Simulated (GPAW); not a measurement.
# STM contrast on 1T-CdBrI monolayer

Wanted: filled- and empty-state images of 1T-CdBrI monolayer, with its work function.

Main program and level: GPAW 26.7.0; GPAW, PAW setups; layer in a repeated cell with vacuum, relaxation of atoms and in-plane cell, in the first sound run; inputs show where later runs differ.

## (1) Starting point

The cell holds 3 atoms: 1 I, 1 Cd and 1 Br. Its edges and angles: a = 4.200 Å, b = 4.200 Å, c = 18.260 Å, α = 90.0°, β = 90.0°, γ = 120.0°. Vacuum lies along c.

## (2) Relaxation

The atoms are relaxed first, since the surface dipole, and with it the work function, follows the positions of the outer layers.

run.py reads:

```python
import json
import numpy as np
from ase import Atoms
from ase.filters import FrechetCellFilter
from ase.optimize import BFGS
from gpaw import GPAW, PW

slab = Atoms(
    ['I', 'Cd', 'Br'],
    positions=[
        [2.10000, 1.21244, 8.00000],
        [0.00000, 0.00000, 9.35546],
        [-0.00000, 2.42487, 10.25976]],
    cell=[[4.2, 0.0, 0.0], [-2.1, 3.63731, 0.0], [0.0, 0.0, 18.2598]],
    pbc=[True, True, True])

slab.calc = GPAW(mode=PW(600), xc='PBE', kpts={'size': (9, 9, 1), 'gamma': True},
                 occupations={'name': 'fermi-dirac', 'width': 0.05}, nbands='160%',
                 convergence={'density': 1e-05}, maxiter=200,
                 symmetry={'tolerance': 1e-3}, txt='slab.txt')
result = {}
# The in-plane cell is free; stress needs a cell that repeats along all three vectors
path = []
opt = BFGS(FrechetCellFilter(slab, mask=[1, 1, 0, 0, 0, 1]), maxstep=0.2)
opt.attach(lambda: path.append((slab.get_potential_energy(), slab.positions.tolist(), slab.get_forces().tolist())))
result['relaxed'] = bool(opt.run(fmax=0.02, steps=45))
result['path'] = path
result['cell'] = slab.cell.tolist()
print('in-plane lattice', slab.cell.cellpar().round(4)[[0, 1, 5]])
energy = slab.get_potential_energy()
fermi = slab.calc.get_fermi_level()
v = slab.calc.get_electrostatic_potential().mean((0, 1)) - fermi
n = slab.calc.get_pseudo_density().mean((0, 1))
L = slab.cell[2, 2]
z = np.arange(len(v)) * L / len(v)
low, high = slab.positions[:, 2].min(), slab.positions[:, 2].max()
below, above = np.interp([low - 5.8, high + 5.8], z, v)
slopes = [np.interp(x, z, np.gradient(v, z)) for x in (low - 5.8, high + 5.8)]
eps = np.array([[slab.calc.get_eigenvalues(k, s) for k in range(len(slab.calc.get_ibz_k_points()))]
                for s in range(slab.calc.get_number_of_spins())]) - fermi
top, bottom = eps[eps < 0].max(), eps[eps > 0].min()
dipole = slab.get_dipole_moment()[2]
print(f'energy {energy:.4f} eV, Fermi level {fermi:.4f} eV, dipole {dipole:.5f} e A')
print(f'potential 5.8 A off the faces, from the Fermi level: lower {below:.4f} eV, upper {above:.4f} eV')
print(f'slope of the potential there: lower {slopes[0]:.5f}, upper {slopes[1]:.5f} eV/A')
print(f'nearest levels on the mesh: {top:.4f} and {bottom:.4f} eV')
print('magnetic moment', round(slab.get_magnetic_moment(), 3))
result.update(energy=energy, fermi=fermi, dipole=dipole, below=below, above=above, slopes=slopes, edges=[top, bottom],
              z=z.tolist(), v=v.tolist(), n=n.tolist(), positions=slab.positions.tolist(),
              forces=slab.get_forces(apply_constraint=False).tolist(), moments=slab.get_magnetic_moments().tolist())
json.dump(result, open('result.json', 'w'))
```

Run with:

```console
> OMP_NUM_THREADS=1 OPENBLAS_NUM_THREADS=1 python run.py
```

The program printed:

```text
Step          Energy          fmax
BFGS:    0       -4.654038        3.399416
BFGS:    1       -5.168826        2.674952
BFGS:    2       -5.918323        1.120660
BFGS:    3       -6.011185        0.663228
BFGS:    4       -6.036056        0.440012
BFGS:    5       -6.053719        0.538515
BFGS:    6       -6.090317        0.620128
BFGS:    7       -6.134700        0.565224
BFGS:    8       -6.173330        0.408256
BFGS:    9       -6.195198        0.456759
BFGS:   10       -6.202197        0.367293
BFGS:   11       -6.208054        0.269794
BFGS:   12       -6.215501        0.132618
BFGS:   13       -6.217794        0.044672
BFGS:   14       -6.218105        0.006533
in-plane lattice [  4.2054   4.2054 120.    ]
energy -6.2181 eV, Fermi level -1.8187 eV, dipole -0.03649 e A
potential 5.8 A off the faces, from the Fermi level: lower 4.8948 eV, upper 4.9748 eV
slope of the potential there: lower -0.02362, upper -0.02361 eV/A
nearest levels on the mesh: -1.5199 and 1.0342 eV
magnetic moment 0.0
```

Elapsed: 12 min, on 1 thread of AMD EPYC 7R32 (Zen 2), shared host; peak memory 0.44 GiB.

Numbers from this step:

```
dipole along the normal                    : -0.03649 e·Å
levels nearest the Fermi level on the mesh : -1.520, 1.034 eV from the Fermi level
```

The electrostatic potential energy of an electron (without an applied field's), less the Fermi level, planar mean by z:

z (Å), electrostatic potential energy of an electron (without an applied field's), less the Fermi level, planar mean (eV) and a bar from the least value:
```
      0.0        4.9 ##############################
      0.5        4.9 ##############################
      1.0        4.9 ##############################
      1.5        4.9 ##############################
      2.0        4.9 ##############################
      2.5        4.9 ##############################
      3.0        4.9 ##############################
      3.5        4.9 ##############################
      4.0        4.8 ##############################
      4.5        4.8 ##############################
      5.0        4.8 ##############################
      5.5        4.7 #############################
      6.0        4.2 #############################
      6.5        2.3 ##########################
      7.0       -4.6 ###############
      7.5      -14.1 
      8.0       -7.0 ###########
      8.5       -2.1 ###################
      9.0       -7.3 ###########
      9.5       -8.4 #########
     10.0       -2.9 ##################
     10.5       -7.1 ###########
     11.0       -7.6 ##########
     11.5        1.1 ########################
     12.0        4.2 #############################
     12.5        4.9 ##############################
     13.0        5.0 ##############################
     13.5        5.0 ##############################
     14.0        5.0 ##############################
     14.5        5.0 ##############################
     15.0        5.0 ##############################
     15.5        5.0 ##############################
     16.0        5.0 ##############################
     16.5        5.0 ##############################
     17.0        5.0 ##############################
     17.5        5.0 ##############################
     18.0        4.9 ##############################
```

Table of pseudo valence density, planar mean by z:

z (Å), pseudo valence density, planar mean (e/Å³) and a bar from the least value:
```
     0.00      0.000 
     0.52      0.000 
     1.04      0.000 
     1.39      0.000 
     1.91      0.000 
     2.43      0.000 
     2.96      0.000 
     3.48      0.000 
     3.83      0.000 
     4.35      0.000 
     4.87      0.001 
     5.39      0.004 
     5.91      0.021 #
     6.43      0.091 ####
     6.78      0.197 ########
     7.30      0.183 #######
     7.83      0.234 #########
     8.35      0.263 ##########
     8.87      0.417 ################
     9.22      0.771 ##############################
     9.74      0.410 ################
    10.26      0.310 ############
    10.78      0.257 ##########
    11.30      0.242 #########
    11.65      0.127 #####
    12.17      0.027 #
    12.69      0.005 
    13.22      0.001 
    13.74      0.000 
    14.26      0.000 
    14.61      0.000 
    15.13      0.000 
    15.65      0.000 
    16.17      0.000 
    16.69      0.000 
    17.04      0.000 
    17.56      0.000 
    18.09      0.000
```

The relaxation lowered the energy of the cell by 1.56 eV (energies extrapolated to zero smearing; the optimiser's log prints free energies). The largest force left on a free atom is 0.0065 eV/Å.

(Continued in part 2 of 2.)

[Logs are printed without paths, hosts, clocks, repeated set-up lines and the standing remarks that a program may print on its own settings, such as how far it seeks lower states.]

[Hosts, paths, dates, database ids (printed as entryN), source tags and the programs' standing remarks are cut or masked in the printed files.]
